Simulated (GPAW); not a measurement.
## Al K ELNES/XANES of NbAl3 (I4/mmm) from DFT

Aim: the near-edge shape at the Al K edge of NbAl3 (I4/mmm), and what the core hole does to it.

Method: X-ray absorption from dipole matrix elements to empty bands, plane-wave PAW LDA, in GPAW 26.7.0.

## 1. The structure

The structure is tetragonal, space group I4/mmm (No. 139). Conventional cell: a = 3.834 Å, b = 3.834 Å, c = 8.585 Å, α = 90.00°, β = 90.00°, γ = 90.00°. Nearest to Nb lie 12 Al at 2.71 to 2.88 Å. Nearest to Al lie 8 Al at 2.71 to 2.88 Å and 4 Nb at 2.88 Å. Nearest to Al lie 4 Nb at 2.71 Å and 8 Al at 2.88 Å. Farther neighbours are not listed.

As a file:

```cif
data_structure
_symmetry_space_group_name_H-M 'P 1'
_symmetry_Int_Tables_number 1
_cell_length_a 5.0769
_cell_length_b 5.0769
_cell_length_c 5.0769
_cell_angle_alpha 135.631
_cell_angle_beta 135.631
_cell_angle_gamma 64.551
_cell_volume 63.10
loop_
_atom_site_label
_atom_site_type_symbol
_atom_site_fract_x
_atom_site_fract_y
_atom_site_fract_z
_atom_site_occupancy
Nb1 Nb 0.00000 0.00000 0.00000 1
Al2 Al 0.25000 0.75000 0.50000 1
Al3 Al 0.75000 0.25000 0.50000 1
Al4 Al 0.50000 0.50000 0.00000 1
```

## 2. Ground state of the crystal

The ground state comes first: it tells whether the system has a gap, which decides how the excited electron is treated.

The input, scf.py:

```python
import numpy as np
from ase import Atoms
from ase.parallel import parprint, paropen
from gpaw import GPAW, PW, FermiDirac, Mixer, MixerDif, setup_paths
from gpaw.test import gen
setup_paths.insert(0, '.')
gen('Al', name='nch1s', xcname='LDA', corehole=(1, 0, 0), write_xml=True)
from gpaw.mpi import world
world.barrier()

atoms = Atoms('NbAl3',
    cell=[[-1.91698292, 1.91698292, 4.29245035],
     [1.91698292, -1.91698292, 4.29245035],
     [1.91698292, 1.91698292, -4.29245035]],
    scaled_positions=[[0, 0, 0],
     [0.25, 0.75, 0.5],
     [0.75, 0.25, 0.5],
     [0.5, 0.5, 0]],
    pbc=True)
atoms.calc = calc = GPAW(legacy_gpaw=True, mode=PW(430, force_complex_dtype=True), xc='LDA', setups={1: 'nch1s'},
    kpts={'size': (9, 9, 9), 'gamma': True}, occupations=FermiDirac(0.05),
    charge=0, mixer=Mixer(0.1, 5, 50), maxiter=150,
    convergence={'density': 0.0001, 'eigenstates': 1e-6}, txt='scf.txt')
energy = atoms.get_potential_energy() + calc.get_reference_energy()
ef = calc.get_fermi_level()
out = dict(energy=energy, fermi=ef, forces=atoms.get_forces().tolist())
parprint(f'all-electron energy {energy:.4f} eV, Fermi level {ef:.4f} eV')
ev = np.array([[calc.get_eigenvalues(k, s) for k in range(len(calc.get_ibz_k_points()))] for s in range(calc.get_number_of_spins())])
out['homo'], out['lumo'], out['counts'] = ev[ev < ef].max(), ev[ev > ef].min(), sorted(set((ev < ef).sum((0, 2)).tolist()))
out['filled'] = (ev[:, 0] < ef).sum(1).tolist()
import json
with paropen('out.json', 'w') as f:
    json.dump(out, f)
```

Started as:

```console
$ OMP_NUM_THREADS=1 mpirun -n 4 gpaw python scf.py
```

Numbers of over 12 decimals in the logs are rounded to 6 here.

Log:

```text
Input parameters:
  convergence: {density: 0.0001,
                eigenstates: 1e-06}
  kpts: {gamma: True,
         size: (9, 9, 9)}
  maxiter: 150
  mixer: {backend: pulay,
          beta: 0.1,
          method: separate,
          nmaxold: 5,
          weight: 50}
  mode: {ecut: 430.0,
         force_complex_dtype: True,
         name: pw}
  occupations: {fixmagmom: False,
                name: fermi-dirac,
                width: 0.05}
  setups: {1: nch1s}

Initialize ...

[... PAW data sets ...]

Reference energy: -123530.793987  # eV

Spin-paired calculation

[... convergence settings ...]
Symmetries present (total): 8
  [... symmetry matrices ...]

729 k-points: 9 x 9 x 9 Monkhorst-Pack grid
75 k-points in the irreducible part of the Brillouin zone
       k-points in crystal coordinates                weights
   0:     0.00000000    0.00000000    0.00000000          1/729
   1:     0.11111111   -0.11111111    0.00000000          4/729
   2:     0.11111111   -0.11111111    0.11111111          4/729
   3:     0.11111111    0.00000000    0.00000000          8/729
   4:     0.11111111    0.11111111   -0.11111111          2/729
   5:     0.22222222   -0.22222222    0.00000000          4/729
   6:     0.22222222   -0.22222222    0.11111111          8/729
   7:     0.22222222   -0.22222222    0.22222222          4/729
   8:     0.22222222   -0.11111111    0.00000000         16/729
   9:     0.22222222   -0.11111111    0.11111111          8/729
          ...
  74:     0.44444444    0.44444444    0.44444444          8/729

Wave functions: Plane wave expansion
  Cutoff energy: 430.000 eV
  Number of coefficients (min, max): 1260, 1315
  Pulay-stress correction: 0.000000 eV/Ang^3 (de/decut=0.000000)
  Using FFTW library
  Wavefunction extrapolation:
    Improved wavefunction reuse through dual PAW basis

Occupation numbers: Fermi-Dirac:
  width: 0.0500  # eV

Eigensolver
   Davidson(niter=2)

Densities:
  Coarse grid: 25*25*25 grid
  Fine grid: 50*50*50 grid
  Total Charge: 0.000000

Density mixing:
  Method: separate
  Backend: pulay
  Linear mixing parameter: 0.1
  old densities: 5
  Width of damping distribution: 1.1
  Damping of long wavelength oscillations: 50

[... Hamiltonian set-up ...]
Number of atoms: 4
Number of atomic orbitals: 25
Number of bands in calculation: 18
Number of valence electrons: 22
Bands to converge: occupied

... initialized

Initializing position-dependent things.

Density initialized from atomic densities
Creating initial wave functions:
  18 bands from LCAO basis set

       Al
         Al

            Al

       Nb

Atomic positions and initial magnetic moments

Positions:
   0 Nb     0.000000    0.000000    0.000000    ( 0.0000,  0.0000,  0.0000)
   1 Al     1.916983    0.000000    2.146225    ( 0.0000,  0.0000,  0.0000)
   2 Al    -0.000000    1.916983    2.146225    ( 0.0000,  0.0000,  0.0000)
   3 Al     0.000000    0.000000    4.292450    ( 0.0000,  0.0000,  0.0000)

Unit cell:
           periodic     x           y           z      points  spacing
  1. axis:    yes   -1.916983    1.916983    4.292450    25     0.1400
  2. axis:    yes    1.916983   -1.916983    4.292450    25     0.1400
  3. axis:    yes    1.916983    1.916983   -4.292450    25     0.1084

  Lengths:   5.076887   5.076887   5.076887
  Angles:  135.631005 135.631005  64.551326

Effective grid spacing dv^(1/3) = 0.1592

iter:   1   -26.644963
iter:   2   -26.145748   -1.41  -1.00
iter:   3   -25.753259   -1.03  -1.06
iter:   4   -25.796585   -2.43  -1.22
iter:   5   -25.707476   -1.27  -1.29
iter:   6   -25.675515   -3.04  -2.06
iter:   7   -25.672479   -3.09  -2.44
iter:   8   -25.675619c  -3.23  -2.67
iter:   9   -25.672540c  -3.12  -2.51
iter:  10   -25.672332c  -4.16  -3.05
iter:  11   -25.672213c  -5.05  -3.20
iter:  12   -25.672214c  -5.56  -3.75
iter:  13   -25.672214c  -5.96  -3.93
iter:  14   -25.672212c  -6.63c -3.89
iter:  15   -25.672212c  -7.98c -4.20c

Converged after 15 iterations.

Dipole moment: (0.000000, -0.000000, -0.000000) |e|*Ang

Energy contributions relative to reference atoms: (reference = -123530.793987)

Kinetic:        +16.192735
Potential:      -13.682555
External:        +0.000000
XC:             -28.144226
Entropy (-ST):   -0.003848
Local:           -0.036241
SIC:             +0.000000
--------------------------
Free energy:    -25.674136
Extrapolated:   -25.672212

Showing only first 2 kpts
 Kpt  Band  Eigenvalues  Occupancy
  0     9      6.62444    2.00000
  0    10      8.75737    0.41719
  0    11     10.32613    0.00000
  0    12     10.32613    0.00000

  1     9      7.19879    2.00000
  1    10      7.73035    2.00000
  1    11     10.54519    0.00000
  1    12     10.56724    0.00000

Fermi level: 8.69070

No gap
No difference between direct/indirect transitions

Forces in eV/Ang:
  0 Nb    0.00000    0.00000    0.00000
  1 Al    0.00000    0.00000    0.00000
  2 Al    0.00000    0.00000    0.00000
  3 Al    0.00000    0.00000    0.00000
Scalar-relativistic atomic LDA calculation for Al (Aluminium, Z=13)
Core hole in 1s state (1s occupation: 2.0)
450 radial gridpoints.
|------------------------------------------------|
|------------------------------------------------|
[... the atom generator's iteration count ...]

Energy contributions:
-------------------------
Kinetic:     +241.907748
XC:           -17.475820
Potential:   -466.184455
-------------------------
Total:       -241.752526

state      eigenvalue         ekin         rmax
-----------------------------------------------
1s^2.0 :   -55.275624    79.068605        0.079
2s^2.0 :    -3.950529    10.716381        0.498
2p^6.0 :    -2.562254     9.904148        0.428
3s^2.0 :    -0.287726     1.129441        2.062
3p^1.0 :    -0.102289     0.654006        2.636
-----------------------------------------------
(units: Bohr and Hartree)

Generating PAW setup
Kinetic energy of the core from tauc = 239.438228
Cutoffs:
rc(s)=2.050
rc(p)=2.050
rc(d)=2.050
rc(vbar)=1.845
rc(comp)=2.050
rc(nct)=2.050

Kinetic energy of the core states: 238.994859
Charge: 0.0
Core electrons: 10.0
Valence electrons: 3.0
Pseudo-core charge: 0.393537
Shape function alpha=2.380
Pseudo-electron charge 3.499916
state    eigenvalue         norm
--------------------------------
3s(2) :    -0.287726     1.053448
*s    :     0.712274
3p(1) :    -0.102289     0.999482
*p    :     0.897711
*d    :     0.000000
--------------------------------

Diagonalizing with gridspacing h=0.050

state   all-electron     PAW
-------------------------------
3s:      -0.287726    -0.287811
3p:      -0.102289    -0.102345
*d:                    0.027274
*f:                    0.064816
-------------------------------
all-electron energy -123556.4662 eV, Fermi level 8.6907 eV
```

Run time: 8.9 s. Hardware: 4 MPI ranks of AMD EPYC 9R14 (Zen 4), shared host; peak memory 0.21 GiB; 35 s of CPU time.

The mesh shows no gap, so the system is treated as a metal and the core electron is put at the Fermi level (neutral cell).

## 3. Spectrum without a core hole, Al atom 2

Without a hole the spectrum is the empty density of states of the right symmetry on the absorber, weighted by matrix elements. It needs only the small cell and serves as the baseline. The data set with a hole of occupation 0 only carries the core orbital.

The absorber has 4 Al at 2.71 Å, 2 Al at 2.88 Å, 2 Nb at 2.88 Å, 1 Al at 2.88 Å, 1 Nb at 2.88 Å, 1 Al at 2.88 Å and 1 Nb at 2.88 Å (distorted cuboctahedral, site symmetry -4m2).

The input, xas.py:

```python
import numpy as np
from ase import Atoms
from ase.parallel import parprint, paropen
from gpaw import GPAW, PW, FermiDirac, Mixer, MixerDif, setup_paths
from gpaw.test import gen
setup_paths.insert(0, '.')
gen('Al', name='nch1s', xcname='LDA', corehole=(1, 0, 0), write_xml=True)
from gpaw.mpi import world
world.barrier()

atoms = Atoms('NbAl3',
    cell=[[-1.91698292, 1.91698292, 4.29245035],
     [1.91698292, -1.91698292, 4.29245035],
     [1.91698292, 1.91698292, -4.29245035]],
    scaled_positions=[[0, 0, 0],
     [0.25, 0.75, 0.5],
     [0.75, 0.25, 0.5],
     [0.5, 0.5, 0]],
    pbc=True)
atoms.calc = calc = GPAW(legacy_gpaw=True, mode=PW(430, force_complex_dtype=True), xc='LDA', setups={1: 'nch1s'},
    kpts={'size': (12, 12, 12), 'gamma': True}, occupations=FermiDirac(0.1),
    charge=0, mixer=Mixer(0.1, 5, 50), maxiter=150,
    convergence={'density': 0.0001, 'eigenstates': 1e-6}, txt='scf.txt')
energy = atoms.get_potential_energy() + calc.get_reference_energy()
ef = calc.get_fermi_level()
out = dict(energy=energy, fermi=ef, forces=atoms.get_forces().tolist())
parprint(f'all-electron energy {energy:.4f} eV, Fermi level {ef:.4f} eV')
ev = np.array([[calc.get_eigenvalues(k, s) for k in range(len(calc.get_ibz_k_points()))] for s in range(calc.get_number_of_spins())])
out['homo'], out['lumo'], out['counts'] = ev[ev < ef].max(), ev[ev > ef].min(), sorted(set((ev < ef).sum((0, 2)).tolist()))
out['filled'] = (ev[:, 0] < ef).sum(1).tolist()

from ase.units import Ha
from gpaw.xas import dipole_matrix_elements
nb = int(calc.get_number_of_electrons() / 2) + 46
top, nb = nb, nb + 8 + nb // 12
nscf = calc.fixed_density(kpts={'size': (7, 7, 7), 'gamma': True}, nbands=nb,
    convergence={'bands': top, 'eigenstates': 5e-3}, maxiter=60, txt='nscf.txt')
cell = atoms.cell.array
ops = [cell.T @ U.T @ np.linalg.inv(cell.T) for U in nscf.wfs.kd.symmetry.op_scc]
E = np.arange(-25, 34, 0.1)
fwhm = np.interp(E, [4, 25], [0.9, 3.5])
Y, X, zero, highest = 0, 0, 1e9, 1e9
for spin in range(nscf.get_number_of_spins()):
    wfs = nscf.wfs
    mine = wfs.bd.get_slice()  # this rank's bands
    A = dipole_matrix_elements(wfs.setups[1])
    eps = np.zeros((wfs.kd.nibzkpts, nb))
    d = np.zeros((3, A.shape[1], wfs.kd.nibzkpts, nb), complex)
    for kpt in wfs.kpt_u:
        if kpt.s == spin and 1 in kpt.P_ani:
            eps[kpt.k, mine] = kpt.eps_n * Ha
            d[:, :, kpt.k, mine] = (kpt.weight * wfs.nspins / 2) ** 0.5 * np.inner(A, kpt.P_ani[1])
    world.sum(eps)
    world.sum(d)
    T = np.einsum('amkn,bmkn->abkn', d, d.conj()).real
    T = sum(np.einsum('ai,ijkn,bj->abkn', R, T, R) for R in ops) / len(ops)
    empty = eps > ef
    zero, highest = min(zero, eps[empty].min()), min(highest, eps[:, top - 1].min())
    lines = [(eps, T, empty)] if spin == 0 else lines + [(eps, T, empty)]
for eps, T, empty in lines:
    f = np.einsum('aakn->akn', T).reshape(3, -1)
    x = eps.ravel() - zero
    w = np.interp(x, E, fwhm) / 2.35482
    g = np.exp(-0.5 * ((E[:, None] - x) / w) ** 2) / (w * (2 * np.pi) ** 0.5)
    Y = Y + (f * empty.ravel()) @ g.T
    X = X + (f * ~empty.ravel()) @ g.T
out.update(E=E.round(2).tolist(), xas=Y.tolist(), xes=X.tolist(), zero=zero, valid=highest - zero, nk=len(eps), nb=nb)
for i in range(0, len(E), 10):
    parprint(f'{E[i]:7.2f}', *(f'{v:10.3e}' for v in Y[:, i]))
import json
with paropen('out.json', 'w') as f:
    json.dump(out, f)
```

Started as:

```console
$ OMP_NUM_THREADS=1 mpirun -n 4 gpaw python xas.py
```

Log:

```text
Input parameters:
  convergence: {density: 0.0001,
                eigenstates: 1e-06}
  kpts: {gamma: True,
         size: (12, 12, 12)}
  maxiter: 150
  mixer: {backend: pulay,
          beta: 0.1,
          method: separate,
          nmaxold: 5,
          weight: 50}
  mode: {ecut: 430.0,
         force_complex_dtype: True,
         name: pw}
  occupations: {fixmagmom: False,
                name: fermi-dirac,
[...]
*p    :     0.897711
*d    :     0.000000
--------------------------------

Diagonalizing with gridspacing h=0.050

state   all-electron     PAW
-------------------------------
3s:      -0.287726    -0.287811
3p:      -0.102289    -0.102345
*d:                    0.027274
*f:                    0.064816
-------------------------------
all-electron energy -123556.4646 eV, Fermi level 8.7307 eV
[...]
32.00  5.686e-06  5.686e-06  8.922e-06
  33.00  5.752e-06  5.752e-06  9.193e-06
[key lines of the parts left out:]
Converged after 15 iterations.
Dipole moment: (0.000000, -0.000000, -0.000000) |e|*Ang
Free energy:    -25.680196
Fermi level: 8.73073
```

Wall time 21 s (4 MPI ranks); peak memory 0.27 GiB; 82 s of CPU time.

The Al K spectrum, Al atom 2, no core hole (energy from the lowest empty level; intensity scaled to a mean of 1 over the first 20 eV; polarised curves are means over the symmetry-equivalent atoms):

```csv
E (eV),isotropic,ε ⊥ c,ε ∥ c
-2.0,0.00,0.00,0.00
-1.5,0.00,0.00,0.00
-1.0,0.00,0.00,0.00
-0.5,0.00,0.01,0.00
0.0,0.05,0.06,0.02
0.5,0.22,0.29,0.08
1.0,0.45,0.60,0.15
1.5,0.50,0.66,0.16
2.0,0.39,0.52,0.13
2.5,0.35,0.45,0.15
3.0,0.39,0.46,0.24
3.5,0.54,0.59,0.45
4.0,0.82,0.87,0.73
4.5,0.94,0.98,0.85
5.0,0.96,0.98,0.92
5.5,0.97,0.95,1.03
6.0,1.05,0.97,1.20
6.5,1.22,1.13,1.39
7.0,1.33,1.24,1.50
7.5,1.34,1.20,1.61
8.0,1.26,1.08,1.61
8.5,1.19,1.03,1.50
9.0,1.24,1.13,1.46
9.5,1.29,1.22,1.44
10.0,1.29,1.24,1.41
10.5,1.26,1.18,1.42
11.0,1.21,1.08,1.45
11.5,1.14,1.01,1.41
12.0,1.12,1.02,1.31
12.5,1.13,1.08,1.24
13.0,1.16,1.14,1.20
13.5,1.17,1.18,1.15
14.0,1.19,1.23,1.11
14.5,1.23,1.30,1.09
15.0,1.25,1.34,1.06
15.5,1.22,1.34,1.00
16.0,1.16,1.29,0.91
16.5,1.11,1.24,0.83
17.0,1.07,1.22,0.77
17.5,1.06,1.22,0.74
18.0,1.06,1.22,0.72
18.5,1.04,1.20,0.72
19.0,1.03,1.17,0.75
19.5,1.02,1.13,0.80
20.0,1.02,1.10,0.85
20.5,1.02,1.09,0.90
21.0,1.02,1.07,0.92
21.5,1.00,1.05,0.91
22.0,0.96,1.00,0.88
22.5,0.91,0.94,0.83
23.0,0.84,0.88,0.78
23.5,0.78,0.81,0.72
24.0,0.73,0.76,0.68
24.5,0.69,0.71,0.65
25.0,0.67,0.68,0.64
25.5,0.65,0.64,0.65
26.0,0.64,0.62,0.67
26.5,0.63,0.59,0.71
27.0,0.64,0.58,0.74
27.5,0.65,0.59,0.79
28.0,0.69,0.61,0.84
28.5,0.73,0.65,0.91
29.0,0.79,0.69,0.98
29.5,0.84,0.73,1.05
30.0,0.88,0.76,1.10
30.5,0.89,0.77,1.13
31.0,0.89,0.77,1.15
31.5,0.89,0.75,1.15
32.0,0.88,0.74,1.16
```

Main maxima below 24 eV (height): 1.3 eV (0.51), 7.3 eV (1.35), 9.7 eV (1.30) and 15.0 eV (1.25). A K edge sees empty p states on the absorber.

The same matrix elements for filled bands give the Al K emission of Al atom 2 (ground-state approximation; energy from the lowest empty level, largest value 1):

```csv
E (eV),emission
-24.00,0.00
-23.25,0.00
-22.50,0.00
-21.75,0.00
-21.00,0.00
-20.25,0.00
-19.50,0.00
-18.75,0.00
-18.00,0.00
-17.25,0.00
-16.50,0.00
-15.75,0.00
-15.00,0.00
-14.25,0.00
-13.50,0.00
-12.75,0.00
-12.00,0.00
-11.25,0.00
-10.50,0.00
-9.75,0.01
-9.00,0.03
-8.25,0.07
-7.50,0.11
-6.75,0.18
-6.00,0.17
-5.25,0.20
-4.50,0.25
-3.75,0.34
-3.00,0.53
-2.25,0.89
-1.50,0.93
-0.75,0.41
0.00,0.08
0.75,0.00
1.50,0.00
2.25,0.00
3.00,0.00
```

Emission maxima: -1.8 eV (1.00).

## 4. Spectrum without a core hole, Al atom 4

Without a hole the spectrum is the empty density of states of the right symmetry on the absorber, weighted by matrix elements. It needs only the small cell and serves as the baseline. The data set with a hole of occupation 0 only carries the core orbital.

The absorber has 4 Nb at 2.71 Å and 8 Al at 2.88 Å (distorted cuboctahedral, site symmetry 4/mmm).

Edit xas.py of step 3 so:

```diff
@@ -19,3 +19,3 @@
     pbc=True)
-atoms.calc = calc = GPAW(legacy_gpaw=True, mode=PW(430, force_complex_dtype=True), xc='LDA', setups={1: 'nch1s'},
+atoms.calc = calc = GPAW(legacy_gpaw=True, mode=PW(430, force_complex_dtype=True), xc='LDA', setups={3: 'nch1s'},
     kpts={'size': (12, 12, 12), 'gamma': True}, occupations=FermiDirac(0.1),
@@ -45,3 +45,3 @@
     mine = wfs.bd.get_slice()  # this rank's bands
-    A = dipole_matrix_elements(wfs.setups[1])
+    A = dipole_matrix_elements(wfs.setups[3])
     eps = np.zeros((wfs.kd.nibzkpts, nb))
@@ -49,5 +49,5 @@
     for kpt in wfs.kpt_u:
-        if kpt.s == spin and 1 in kpt.P_ani:
+        if kpt.s == spin and 3 in kpt.P_ani:
             eps[kpt.k, mine] = kpt.eps_n * Ha
-            d[:, :, kpt.k, mine] = (kpt.weight * wfs.nspins / 2) ** 0.5 * np.inner(A, kpt.P_ani[1])
+            d[:, :, kpt.k, mine] = (kpt.weight * wfs.nspins / 2) ** 0.5 * np.inner(A, kpt.P_ani[3])
     world.sum(eps)
```

Log:

```text
Input parameters:
  convergence: {density: 0.0001,
                eigenstates: 1e-06}
  kpts: {gamma: True,
         size: (12, 12, 12)}
  maxiter: 150
  mixer: {backend: pulay,
          beta: 0.1,
          method: separate,
          nmaxold: 5,
          weight: 50}
  mode: {ecut: 430.0,
         force_complex_dtype: True,
         name: pw}
  occupations: {fixmagmom: False,
                name: fermi-dirac,
[...]
*p    :     0.897711
*d    :     0.000000
--------------------------------

Diagonalizing with gridspacing h=0.050

state   all-electron     PAW
-------------------------------
3s:      -0.287726    -0.287811
3p:      -0.102289    -0.102345
*d:                    0.027274
*f:                    0.064816
-------------------------------
all-electron energy -123556.4646 eV, Fermi level 8.7307 eV
[...]
32.00  7.207e-06  7.207e-06  7.224e-06
  33.00  7.250e-06  7.250e-06  7.067e-06
[key lines of the parts left out:]
Converged after 15 iterations.
Dipole moment: (0.000000, -0.000000, -0.000000) |e|*Ang
Free energy:    -25.680196
Fermi level: 8.73073
```

Wall time 22 s (4 MPI ranks); peak memory 0.27 GiB.

The Al K spectrum, Al atom 4, no core hole (energy from the lowest empty level; intensity scaled to a mean of 1 over the first 20 eV; polarised curves are means over the symmetry-equivalent atoms):

```csv
E (eV),isotropic,ε ⊥ c,ε ∥ c
-2.0,0.00,0.00,0.00
-1.4,0.00,0.00,0.00
-0.8,0.00,0.00,0.00
-0.2,0.04,0.05,0.02
0.4,0.34,0.33,0.36
1.0,0.77,0.66,1.00
1.6,0.94,0.66,1.49
2.2,0.81,0.42,1.58
2.8,0.62,0.39,1.09
3.4,0.58,0.61,0.53
4.0,0.84,0.97,0.59
4.6,0.78,0.95,0.45
5.2,0.59,0.67,0.41
5.8,0.64,0.58,0.76
6.4,0.93,0.75,1.30
7.0,1.02,0.86,1.34
7.6,1.07,1.01,1.19
8.2,1.23,1.17,1.35
8.8,1.32,1.26,1.45
9.4,1.36,1.35,1.39
10.0,1.35,1.40,1.26
10.6,1.34,1.44,1.15
11.2,1.30,1.45,1.02
11.8,1.19,1.33,0.91
12.4,1.08,1.17,0.90
13.0,1.02,1.06,0.93
13.6,0.99,1.00,0.96
14.2,0.99,0.98,1.02
14.8,1.03,0.98,1.15
15.4,1.10,1.00,1.32
16.0,1.19,1.03,1.50
16.6,1.25,1.07,1.62
17.2,1.26,1.08,1.62
17.8,1.20,1.05,1.49
18.4,1.09,0.99,1.29
19.0,0.97,0.91,1.09
19.6,0.87,0.84,0.92
20.2,0.79,0.79,0.79
20.8,0.73,0.76,0.68
21.4,0.69,0.75,0.59
22.0,0.67,0.74,0.52
22.6,0.65,0.74,0.48
23.2,0.64,0.73,0.45
23.8,0.62,0.72,0.43
24.4,0.60,0.70,0.41
25.0,0.58,0.66,0.41
25.6,0.55,0.62,0.42
26.2,0.54,0.59,0.44
26.8,0.54,0.58,0.46
27.4,0.56,0.60,0.48
28.0,0.61,0.66,0.53
28.6,0.69,0.73,0.60
29.2,0.77,0.80,0.69
29.8,0.84,0.86,0.79
30.4,0.88,0.89,0.86
31.0,0.90,0.91,0.90
31.6,0.90,0.90,0.91
```

Main maxima below 24 eV (height): 1.6 eV (0.94), 4.2 eV (0.89), 9.5 eV (1.36) and 17.0 eV (1.27). 

The same matrix elements for filled bands give the Al K emission of Al atom 4 (ground-state approximation; energy from the lowest empty level, largest value 1):

```csv
E (eV),emission
-24.00,0.00
-23.25,0.00
-22.50,0.00
-21.75,0.00
-21.00,0.00
-20.25,0.00
-19.50,0.00
-18.75,0.00
-18.00,0.00
-17.25,0.00
-16.50,0.00
-15.75,0.00
-15.00,0.00
-14.25,0.00
-13.50,0.00
-12.75,0.00
-12.00,0.00
-11.25,0.00
-10.50,0.00
-9.75,0.01
-9.00,0.04
-8.25,0.07
-7.50,0.09
-6.75,0.13
-6.00,0.18
-5.25,0.34
-4.50,0.46
-3.75,0.51
-3.00,0.76
-2.25,0.99
-1.50,0.66
-0.75,0.26
0.00,0.06
0.75,0.00
1.50,0.00
2.25,0.00
3.00,0.00
```

Emission maxima: -2.2 eV (1.00).

(Part 1 of 4 ends here.)

[Banner, clock and machine lines of the logs are left out without a mark of their own.]

[Logs are printed without paths, hosts, clocks, repeated set-up lines and the standing remarks that a program may print on its own settings, such as how far it seeks lower states.]

[Hosts, paths, dates, database ids (printed as entryN), source tags and the programs' standing remarks are cut or masked in the printed files.]

[Lists of maxima count a maximum above −3 eV only where it reaches 4 % of the highest in the window and stands out from its surroundings by 2 % of it (1.5 % where it reaches 55 %); shoulders and weaker maxima are passed over, and of the rest the first, up to two pre-edge ones and the few strongest are named.]
